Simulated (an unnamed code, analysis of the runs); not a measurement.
# Scatterers in a linear Sn chain, part 4 of 5

Which defect blocks the current most, and in which spin?

unnamed code; DFT LDA, plane waves, PAW; relaxation of a chain's period (the session's first sound run).

So far, transmission at the energy nearest the Fermi level, one spin: step 5 (the open system, defect S placed at the side, bridge site) 0.965.

## (7) Relaxation of the scattering region, spin collinear, defect O set into the chain

This step: DFT LDA, plane waves, PAW; relaxation of a junction in a chain, ends held (unnamed code).

System of this step: linear Sn chain, O set into the chain. The cell holds 13 atoms: 12 Sn and 1 O. Cell: a = 7.500 Å, b = 7.500 Å, c = 33.232 Å, α = 90.0°, β = 90.0°, γ = 90.0°. Regions: held atoms, 7 atoms (7 Sn); free atoms, 6 atoms (5 Sn and 1 O). Vacuum lies along a and b. The structure's axis is c.

6 atoms at the defect are free to relax, while 7 stay where the perfect chain has them, so that the ends still repeat as a lead.

File input.yaml:

```yaml
crystal:
  lattice:
    - [7.5, 0.0, 0.0]
    - [0.0, 7.5, 0.0]
    - [0.0, 0.0, 33.2320208059]
  atoms:
    - { symbol: Sn, position: [0.5, 0.5, 0.0] }
    - { symbol: Sn, position: [0.5, 0.5, 0.080049352] }
    - { symbol: Sn, position: [0.5, 0.5, 0.160098704] }
    - { symbol: Sn, position: [0.5, 0.5, 0.240148056] }
    - { symbol: Sn, position: [0.5, 0.5, 0.320197408] }
    - { symbol: Sn, position: [0.5, 0.5, 0.40024676] }
    - { symbol: Sn, position: [0.5, 0.5, 0.480296112] }
    - { symbol: Sn, position: [0.5, 0.5, 0.59975324] }
    - { symbol: Sn, position: [0.5, 0.5, 0.679802592] }
    - { symbol: Sn, position: [0.5, 0.5, 0.759851944] }
    - { symbol: Sn, position: [0.5, 0.5, 0.839901296] }
    - { symbol: Sn, position: [0.5, 0.5, 0.919950648] }
    - { symbol: O, position: [0.5, 0.5, 0.538899229], spin: 0.3 }
magnetization:
  spin_polarized: true
kpoints:
  mp_grid: { grid: [1, 1, 2] }
scf:
  occupations: { method: fermi_dirac, width: 0.05 }
hamiltonian:
  xc: lda
relax:
  constraints: [{ sites: [0, 1, 2, 3, 9, 10, 11] }]
  f_tol: 0.03
  max_steps: 40
```

Launch:

```bash
$ dft run input.yaml --threads 4 --pin off --max-ram 8192MiB --backend cpu --events-out ev --progress --plain --runs-dir out
```

Numbers of over 12 decimals in the logs are rounded to 6 here.

Log:

```text
[...]
Crystal: 13 atoms, lattice volume = 1869.301 Å³
Basis set: ecut = 420 eV, 36583 PW (Γ)
Bands: 105, of which v1, the nominal top of the filled ones, is band 87 counted from 1 (86 counted from 0)
Symmetry: 8 space group operations
[...]
k-points: 2
[...]
Starting moments: Σ|m| = 0.3 μB on 1 of 13 sites
[...]
SCF iter   1: F=—  HF=-71091.871342 eV  |F-HF|=—  |Δ(HF+E_count)|=         —  Δρ=1.24e-2 (↑9.16e-3 ↓1.24e-2)  dr2=1.31e1  dr2_m=5.77e-2  M=0.041 μB ∫|m|=0.085 μB  β_m=0.30  ethr=3.10e-3  ⟨swp⟩=6.0  Hψ=1536  notcnv=0
[...]
spin=Collinear: LDOS preconditioning applied to the charge; magnetization (m = ρ↑ − ρ↓) channel mixes plain (no charge-response kernel on spin).
SCF iter   2: F=—  HF=-71089.901340 eV  |F-HF|=—  |Δ(HF+E_count)|=    1.97e0  Δρ=8.00e-3 (↑5.82e-3 ↓8.00e-3)  dr2=6.45e0  dr2_m=2.79e-2  M=0.041 μB ∫|m|=0.079 μB  β_m=0.30  ethr=3.10e-3  ⟨swp⟩=2.5  Hψ=637  notcnv=0  defer=11
[...]
SCF iter  14: F=-71088.341178 eV  HF=-71088.341178 eV  |F-HF|=4.53e-8  |Δ(HF+E_count)|=   1.83e-7  Δρ=1.11e-6 (↑1.11e-6 ↓1.06e-6)  dr2=5.75e-9  dr2_m=1.95e-8  M=0.002 μB ∫|m|=0.004 μB  ethr=1.82e-11  ⟨swp⟩=2.2  Hψ=785  notcnv=0
[...]
SCF 1 converged in 14 iterations: F = -71088.341178 eV  dr2 = 5.75e-9
[...]
relax step   1: F+E_penalty+E_count = -71088.34117836 eV  Δ(F+E_penalty+E_count) = +0.000e0 eV  max|allowed force component| = 1.121e0 eV/Å  Δτ_max = 0.0000 Å  (14 SCF iters, dr2 threshold 2.25e-5 eV, accepted)
[...]
Starting moments: Σ|m| = 0.3 μB on 1 of 13 sites; this step starts from the density that it was given
[...]
SCF iter   1: F=—  HF=-71088.444188 eV  |F-HF|=—  |Δ(HF+E_count)|=         —  Δρ=8.62e-4 (↑8.62e-4 ↓8.62e-4)  dr2=9.84e-1  dr2_m=7.92e-6  M=0.002 μB ∫|m|=0.005 μB  β_m=0.30  ethr=5.66e-4  ⟨swp⟩=1.0  Hψ=1332  notcnv=0  defer=22
[...]
spin=Collinear: Resta preconditioning applied to the charge; magnetization (m = ρ↑ − ρ↓) channel mixes plain (no charge-response kernel on spin).
SCF iter   2: F=—  HF=-71089.434056 eV  |F-HF|=—  |Δ(HF+E_count)|=   9.90e-1  Δρ=3.51e-3 (↑3.51e-3 ↓3.51e-3)  dr2=4.39e1  dr2_m=4.30e-6  M=0.001 μB ∫|m|=0.003 μB  β_m=0.08  ethr=5.65e-4  ⟨swp⟩=4.0  Hψ=532  notcnv=0  defer=22  recentre
[...]
SCF iter  11: F=-71088.398076 eV  HF=-71088.398080 eV  |F-HF|=3.88e-6  |Δ(HF+E_count)|=   4.89e-6  Δρ=5.75e-6 (↑5.75e-6 ↓5.69e-6)  dr2=7.08e-6  dr2_m=6.83e-9  M=0.001 μB ∫|m|=0.002 μB  ethr=4.51e-8  ⟨swp⟩=2.0  Hψ=940  notcnv=0
[...]
SCF 2 converged in 11 iterations: F = -71088.398076 eV  dr2 = 7.08e-6
relax step   2: F+E_penalty+E_count = -71088.39807573 eV  Δ(F+E_penalty+E_count) = -5.690e-2 eV  max|allowed force component| = 4.548e-1 eV/Å  Δτ_max = 0.1106 Å  (11 SCF iters, dr2 threshold 7.86e-5 eV, accepted)
SCF iter   1: F=—  HF=-71088.410583 eV  |F-HF|=—  |Δ(HF+E_count)|=         —  Δρ=2.91e-4 (↑2.47e-4 ↓2.91e-4)  dr2=3.75e-2  dr2_m=1.11e-4  M=0.001 μB ∫|m|=0.003 μB  β_m=0.30  ethr=5.91e-4  ⟨swp⟩=3.0  Hψ=658  notcnv=0  defer=22
[...]
SCF iter  12: F=-71088.407020 eV  HF=-71088.407021 eV  |F-HF|=4.37e-8  |Δ(HF+E_count)|=   4.62e-8  Δρ=1.04e-6 (↑9.37e-7 ↓1.04e-6)  dr2=9.27e-8  dr2_m=5.98e-9  M=0.000 μB ∫|m|=0.001 μB  ethr=1.11e-10  ⟨swp⟩=1.0  Hψ=1178  notcnv=0
[...]
SCF 3 converged in 12 iterations: F = -71088.407020 eV  dr2 = 9.27e-8
relax step   3: F+E_penalty+E_count = -71088.40702049 eV  Δ(F+E_penalty+E_count) = -8.945e-3 eV  max|allowed force component| = 1.688e-1 eV/Å  Δτ_max = 0.0302 Å  (12 SCF iters, dr2 threshold 1.29e-5 eV, accepted)
[...]
relax step   4: F+E_penalty+E_count = -71088.40781915 eV  Δ(F+E_penalty+E_count) = -7.987e-4 eV  max|allowed force component| = 3.889e-2 eV/Å  Δτ_max = 0.0102 Å  (10 SCF iters, dr2 threshold 3.93e-6 eV, accepted)
SCF iter   1: F=—  HF=-71088.408335 eV  |F-HF|=—  |Δ(HF+E_count)|=         —  Δρ=4.56e-5 (↑3.27e-5 ↓4.56e-5)  dr2=2.10e-4  dr2_m=5.21e-6  M=0.000 μB ∫|m|=0.001 μB  β_m=0.30  ethr=4.25e-6  ⟨swp⟩=2.0  Hψ=910  notcnv=0  defer=22
[...]
SCF iter  12: F=-71088.407872 eV  HF=-71088.407872 eV  |F-HF|=3.57e-8  |Δ(HF+E_count)|=  8.15e-10  Δρ=1.58e-7 (↑1.37e-7 ↓1.58e-7)  dr2=3.68e-8  dr2_m=9.35e-11  M=0.000 μB ∫|m|=0.000 μB  ethr=5.59e-12  ⟨swp⟩=1.5  Hψ=936  notcnv=0
[...]
SCF 5 converged in 12 iterations: F = -71088.407872 eV  dr2 = 3.68e-8
[...]
relax step   5: F+E_penalty+E_count = -71088.40787243 eV  Δ(F+E_penalty+E_count) = -5.327e-5 eV  max|allowed force component| = 5.040e-3 eV/Å  Δτ_max = 0.0044 Å  (12 SCF iters, accepted)
SCF converged after 12 iterations
Magnetization: 0.0000 μB (87.0000 up, 87.0000 down)
Absolute magnetization: 0.0001 μB (∫|ρ↑−ρ↓|, with the PAW one-centre terms)
[...]
Per-site moments (μB) at R_I (Å): [(9.839852103584395e-7, 1.097333), (9.049251511333892e-7, 1.097333), (-2.0520984717770298e-6, 1.097333), (2.969713017682636e-6, 1.074318), (-1.7435355714813448e-6, 1.074318), (1.8971760108102391e-6, 1.086688), (9.995832334551605e-7, 0.809298), (6.884188786216259e-7, 0.807974), (1.100843220985186e-6, 1.085429), (-1.0145827515691494e-6, 1.085429), (2.6654204011571718e-6, 1.097333), (-1.8023636906605488e-6, 1.097333), (9.210599053876373e-7, 0.807974)]
Free energy (F): -71088.407872 eV
[...]
Internal energy: -71088.308340 eV  (E = F + TS)
E sigma→0 (E₀):  -71088.358106 eV
Entropy (-TS):   -0.099532 eV (-7.656 meV/atom)
Fermi energy:    -1.888708 eV
[...]
--- Forces (eV/Å), atoms counted from 1 ---
  atom   1  Sn     0.00000000     0.00000000    -0.15432604
  atom   2  Sn     0.00000000     0.00000000     0.15723601
  atom   3  Sn     0.00000000     0.00000000     0.41122925
  atom   4  Sn    -0.00000000     0.00000000    -0.56936847
  atom   5  Sn     0.00000000     0.00000000     0.00244219
  atom   6  Sn    -0.00000000     0.00000000    -0.00110071
  atom   7  Sn    -0.00000000     0.00000000     0.00288331
  atom   8  Sn     0.00000000     0.00000000    -0.00057626
  atom   9  Sn     0.00000000     0.00000000    -0.00262584
  atom  10  Sn     0.00000000     0.00000000     0.37359808
  atom  11  Sn     0.00000000     0.00000000     0.21447780
  atom  12  Sn     0.00000000     0.00000000    -0.42884127
  atom  13  O      0.00000000     0.00000000    -0.00504048
  max |Σ_I F_I| component: 1.24e-5 eV/Å
--- Relaxed structure (5 steps of the walk, 5 accepted, 0 SCFs on fresh bases) ---
  F+E_penalty+E_count = -71088.40787243 eV   max|allowed force component| = 5.040e-3 eV/Å
  atoms:
    - { symbol: Sn, position: [0.5, 0.5, 0.0] }
    - { symbol: Sn, position: [0.5, 0.5, 0.080049352] }
    - { symbol: Sn, position: [0.5, 0.5, 0.160098704] }
    - { symbol: Sn, position: [0.5, 0.5, 0.240148056] }
    - { symbol: Sn, position: [0.5, 0.5, 0.318518] }
    - { symbol: Sn, position: [0.5, 0.5, 0.397791] }
    - { symbol: Sn, position: [0.5, 0.5, 0.480350] }
    - { symbol: Sn, position: [0.5, 0.5, 0.598328] }
    - { symbol: Sn, position: [0.5, 0.5, 0.680671] }
    - { symbol: Sn, position: [0.5, 0.5, 0.759851944] }
    - { symbol: Sn, position: [0.5, 0.5, 0.839901296] }
    - { symbol: Sn, position: [0.5, 0.5, 0.919950648] }
    - { symbol: O, position: [0.5, 0.5, 0.539387] }
```

It took 57 s on 4 threads of Arm Neoverse V2, shared host; peak memory 3.3 GiB.

The steps of the relaxation:

| step | energy less that of the first step (eV) | largest force component (eV/Å) |
| --- | --- | --- |
| 1 | 0.0000 | 1.1211 |
| 2 | -0.0569 | 0.4548 |
| 3 | -0.0658 | 0.1688 |
| 4 | -0.0666 | 0.0389 |
| 5 | -0.0667 | 0.0050 |

The run keeps the 8 symmetry operations that it works with, so distortions that break them were not tested.

The atoms that moved most (Å):

| atom | dx | dy | dz | length |
| --- | --- | --- | --- | --- |
| Sn6 | 0.000 | 0.000 | -0.082 | 0.082 |
| Sn5 | 0.000 | 0.000 | -0.056 | 0.056 |
| Sn8 | 0.000 | 0.000 | -0.047 | 0.047 |
| Sn9 | 0.000 | 0.000 | 0.029 | 0.029 |
| O13 | 0.000 | 0.000 | 0.016 | 0.016 |

Numbers from this step:

* energy at zero smearing: -71088.3581 eV

The largest force component on a free atom ends at 0.005 eV/Å, under the limit of 0.03. O ends nearest to Sn at 1.96 Å and Sn at 1.96 Å.

## (8) Transmission, defect O set into the chain

This step: DFT LDA, plane waves, PAW; transmission of a junction in a chain (unnamed code).

The transmission is computed for this geometry in the same way.

File input.yaml:

```yaml
crystal:
  lattice:
    - [7.5, 0.0, 0.0]
    - [0.0, 7.5, 0.0]
    - [0.0, 0.0, 33.2320208059]
  atoms:
    - { symbol: Sn, position: [0.5, 0.5, 0.0] }
    - { symbol: Sn, position: [0.5, 0.5, 0.080049352] }
    - { symbol: Sn, position: [0.5, 0.5, 0.160098704] }
    - { symbol: Sn, position: [0.5, 0.5, 0.240148056] }
    - { symbol: Sn, position: [0.5, 0.5, 0.3185184509] }
    - { symbol: Sn, position: [0.5, 0.5, 0.3977912755] }
    - { symbol: Sn, position: [0.5, 0.5, 0.4803498711] }
    - { symbol: Sn, position: [0.5, 0.5, 0.5983282886] }
    - { symbol: Sn, position: [0.5, 0.5, 0.680670969] }
    - { symbol: Sn, position: [0.5, 0.5, 0.759851944] }
    - { symbol: Sn, position: [0.5, 0.5, 0.839901296] }
    - { symbol: Sn, position: [0.5, 0.5, 0.919950648] }
    - { symbol: O, position: [0.5, 0.5, 0.5393873707] }
kpoints:
  mp_grid: { grid: [1, 1, 4] }
scf:
  occupations: { method: fermi_dirac, width: 0.05 }
hamiltonian:
  xc: lda
output:
  transmission:
    e_range: [-2, 2]
    de: 0.035
    kmesh: [1, 1]
    reduced_basis: true
    leads: [[11, 0]]
  dos: { projected: true, e_range: [-4, 3] }
  write_potential: true
  write_density: true
  volumetric_format: npy
```

Log:

```text
[...]
Crystal: 13 atoms, lattice volume = 1869.301 Å³
Basis set: ecut = 420 eV, 36583 PW (Γ)
Bands: 105, of which v1, the nominal top of the filled ones, is band 87 counted from 1 (86 counted from 0)
Symmetry: 8 space group operations
[...]
k-points: 3 of 4 (time reversal used)
[...]
SCF iter   1: F=—  HF=-71088.610691 eV  |F-HF|=—  |Δ(HF+E_count)|=         —  Δρ=4.71e-3  dr2=2.91e0  ethr=1.77e-3  ⟨swp⟩=6.0  Hψ=1199  notcnv=0
[...]
SCF iter  11: F=-71088.429626 eV  HF=-71088.429626 eV  |F-HF|=4.52e-8  |Δ(HF+E_count)|=   1.01e-8  Δρ=8.52e-7  dr2=5.28e-8  ethr=5.75e-11  ⟨swp⟩=13.0  Hψ=974  notcnv=0
SCF 1 converged in 11 iterations: F = -71088.429626 eV  dr2 = 5.28e-8
[...]
transmission: 42 of 252 steps passed
transmission: 84 of 252 steps passed
[...]
transmission: 252 of 252 steps passed
[...]
SCF converged after 11 iterations
Free energy (F): -71088.429626 eV
[...]
Internal energy: -71088.308950 eV  (E = F + TS)
E sigma→0 (E₀):  -71088.369288 eV
Entropy (-TS):   -0.120677 eV (-9.283 meV/atom)
Fermi energy:    -1.890956 eV
[...]
--- Band table (eV) ---
  k-point 0: bands = [... 83 lower, -2.2711, -2.2566, -2.2566, -1.8085, -1.8085, -1.6548, -1.6066, -1.6066, ... 14 higher]
  k-point 1: bands = [... 83 lower, -2.4899, -2.2074, -2.2074, -1.8921, -1.8921, -1.5141, -1.5141, -1.3725, ... 14 higher]
  k-point 2: bands = [... 83 lower, -2.5168, -2.1479, -2.1479, -1.9699, -1.9699, -1.4246, -1.4246, -1.1520, ... 14 higher]
--- Transmission ---
  basis      : 497 plane waves across, 42 finite elements along
  points     : 1, standing for a mesh of 1 x 1
[...]
filled         : 19.9 meV over the level at which it is neutral
    channels       : 3.000000e0 a spin
[...]
junction   : crystal 0 to crystal 0, 0.63 to 31.20 Å
    transmission   : 1.391960e0 a spin
[...]
conductance    : 1.9102e14 S/m² at 300 K (1.9098e14 on every other energy)
[...]
resistance     : 2.8153e-3 Ω µm² beyond half of each lead's own
```

The job ended after 44 s (4 threads; peak memory 2.4 GiB; 2.7 min of CPU time).

Numbers from this step:

* energy at zero smearing: -71088.3693 eV
* transmission at the energy nearest the Fermi level, one spin: 1.392
* step of the lead's Hamiltonian: 49.4 meV
* conductance of the junction: 1.387 G₀

Transmission, one spin against energy, zero at the Fermi level:

energy (eV), transmission, one spin and a bar from the least value:
```
   -2.000       0.52 
   -1.790       0.52 
   -1.615       0.52 
   -1.405       0.52 
   -1.195       0.52 
   -0.985       0.51 
   -0.810       0.64 #####
   -0.600       0.72 #######
   -0.390       0.94 ###############
   -0.215       1.21 ########################
   -0.005       1.39 ##############################
    0.030       1.40 ##############################
    0.205       1.34 ############################
    0.415       1.21 ########################
    0.590       1.12 #####################
    0.800       1.05 ##################
    1.010       1.00 #################
    1.185       0.96 ###############
    1.395       0.91 ##############
    1.605       0.85 ############
    1.815       0.80 ##########
```

Table of open channels of the lead, one spin by energy, zero at the Fermi level:

| energy (eV) | open channels of the lead, one spin |
| --- | --- |
| -2.000 | 1 |
| -1.895 | 1 |
| -1.790 | 1 |
| -1.685 | 1 |
| -1.615 | 1 |
| -1.510 | 1 |
| -1.405 | 1 |
| -1.300 | 1 |
| -1.195 | 1 |
| -1.090 | 1 |
| -0.985 | 1 |
| -0.915 | 3 |
| -0.810 | 3 |
| -0.705 | 3 |
| -0.600 | 3 |
| -0.495 | 3 |
| -0.390 | 3 |
| -0.285 | 3 |
| -0.215 | 3 |
| -0.110 | 3 |
| -0.005 | 3 |
| 0.100 | 3 |
| 0.205 | 3 |
| 0.310 | 3 |
| 0.415 | 3 |
| 0.485 | 3 |
| 0.590 | 3 |
| 0.695 | 3 |
| 0.800 | 3 |
| 0.905 | 3 |
| 1.010 | 3 |
| 1.115 | 3 |
| 1.185 | 3 |
| 1.290 | 3 |
| 1.395 | 3 |
| 1.500 | 3 |
| 1.605 | 3 |
| 1.710 | 3 |
| 1.815 | 3 |
| 1.885 | 3 |

Projected DOS an atom over height of the atomic layer and energy from the Fermi level. Layers: Sn Sn Sn Sn Sn Sn Sn O Sn Sn Sn Sn Sn (hydrogen named only where alone); broadened by a Gaussian of 0.15 eV, since few k-points sample the long cell.

Ten even steps from '0' (0.0 states/eV) to '9' (10.4 states/eV), each cell a mean:
```
0001001010010
0000000000000
0010101010100
0000101010100
0010101010101
0001001010010
0001011011010
1110011011001
1111210002211
1112210001221
0000000000000
0000000000000
0000000000000
0000000000000
0000000000000
0000000000000
0000000000000
0000000000000
0000000000000
0000000000000
0000000100000
0000001910000
```
Columns: height of the atomic layer (Å) from 0 to 30.6 (not evenly spaced); rows upwards: energy from the Fermi level (eV) from -3.98 to 1.47.

The conductance is 1.39 G₀, with 3 channels a spin open in the lead. The lead's Hamiltonian steps by 49.4 meV, which the program calls too much for a lead.

## (9) Conductance and thermopower from T(E)

This step: Landauer integrals over the computed T(E), interpolated linearly between its energies (analysis of the runs above).

This step gave:

```
conductance at 300 K, interpolated from T(E) : 1.386 G₀
thermopower at 300 K                         : -0.9924 μV/K
Lorenz number over L0                        : 0.9858
```

T(E) held rigid; rough near sharp steps of T(E). Table of conductance at 300 K by shift of the leads' level:

| shift of the leads' level (eV) | conductance at 300 K (G₀) |
| --- | --- |
| -1.65 | 0.521 |
| -1.55 | 0.520 |
| -1.45 | 0.519 |
| -1.40 | 0.519 |
| -1.30 | 0.517 |
| -1.20 | 0.515 |
| -1.10 | 0.513 |
| -1.05 | 0.512 |
| -0.95 | 0.537 |
| -0.85 | 0.616 |
| -0.75 | 0.663 |
| -0.65 | 0.702 |
| -0.60 | 0.729 |
| -0.50 | 0.809 |
| -0.40 | 0.930 |
| -0.30 | 1.08 |
| -0.20 | 1.23 |
| -0.15 | 1.29 |
| -0.05 | 1.37 |
| 0.05 | 1.39 |
| 0.15 | 1.36 |
| 0.20 | 1.34 |
| 0.30 | 1.28 |
| 0.40 | 1.22 |
| 0.50 | 1.17 |
| 0.60 | 1.12 |
| 0.65 | 1.10 |
| 0.75 | 1.07 |
| 0.85 | 1.04 |
| 0.95 | 1.02 |
| 1.05 | 0.994 |
| 1.10 | 0.983 |
| 1.20 | 0.960 |
| 1.30 | 0.935 |
| 1.40 | 0.909 |
| 1.45 | 0.895 |
| 1.55 | 0.868 |
| 1.65 | 0.842 |

T(E) held rigid; rough near sharp steps of T(E). Thermopower at 300 K against shift of the leads' level:

| shift of the leads' level (eV) | thermopower at 300 K (μV/K) |
| --- | --- |
| -1.65 | 0.0550 |
| -1.55 | 0.121 |
| -1.40 | 0.201 |
| -1.30 | 0.253 |
| -1.20 | 0.305 |
| -1.10 | 0.189 |
| -0.95 | -8.38 |
| -0.85 | -7.87 |
| -0.75 | -4.12 |
| -0.65 | -4.97 |
| -0.50 | -9.10 |
| -0.40 | -11.0 |
| -0.30 | -10.5 |
| -0.15 | -6.12 |
| -0.05 | -2.55 |
| 0.05 | 0.334 |
| 0.15 | 2.23 |
| 0.30 | 3.42 |
| 0.40 | 3.44 |
| 0.50 | 3.13 |
| 0.65 | 2.47 |
| 0.75 | 2.08 |
| 0.85 | 1.80 |
| 0.95 | 1.66 |
| 1.10 | 1.69 |
| 1.20 | 1.82 |
| 1.30 | 2.00 |
| 1.40 | 2.16 |
| 1.55 | 2.25 |
| 1.65 | 2.18 |

The two levels move by half the bias each and T(E) is held rigid. The current from the zero-bias T(E) by bias:

| bias (V) | current from the zero-bias T(E) (μA) |
| --- | --- |
| 0.000 | 0 |
| 0.100 | 10.7 |
| 0.200 | 21.3 |
| 0.300 | 31.8 |
| 0.400 | 41.9 |
| 0.500 | 51.6 |
| 0.600 | 61.0 |
| 0.700 | 69.9 |
| 0.800 | 78.5 |
| 0.900 | 86.6 |
| 1.000 | 94.4 |
| 1.100 | 102 |
| 1.200 | 109 |
| 1.300 | 116 |
| 1.400 | 123 |
| 1.500 | 130 |
| 1.600 | 137 |
| 1.700 | 143 |
| 1.800 | 149 |
| 1.900 | 156 |
| 2.000 | 162 |

The thermopower is -0.992 μV/K. The Lorenz ratio is 0.99, where the Wiedemann-Franz law gives 1. Moving the level by up to 0.1 eV either way gives -4.3 to 1.4 μV/K.

[end of part 4 of 5]

[Logs are printed without paths, hosts, clocks, repeated set-up lines and the standing remarks that a program may print on its own settings, such as how far it seeks lower states.]

[Hosts, paths, dates, database ids (printed as entryN), source tags and the programs' standing remarks are cut or masked in the printed files.]
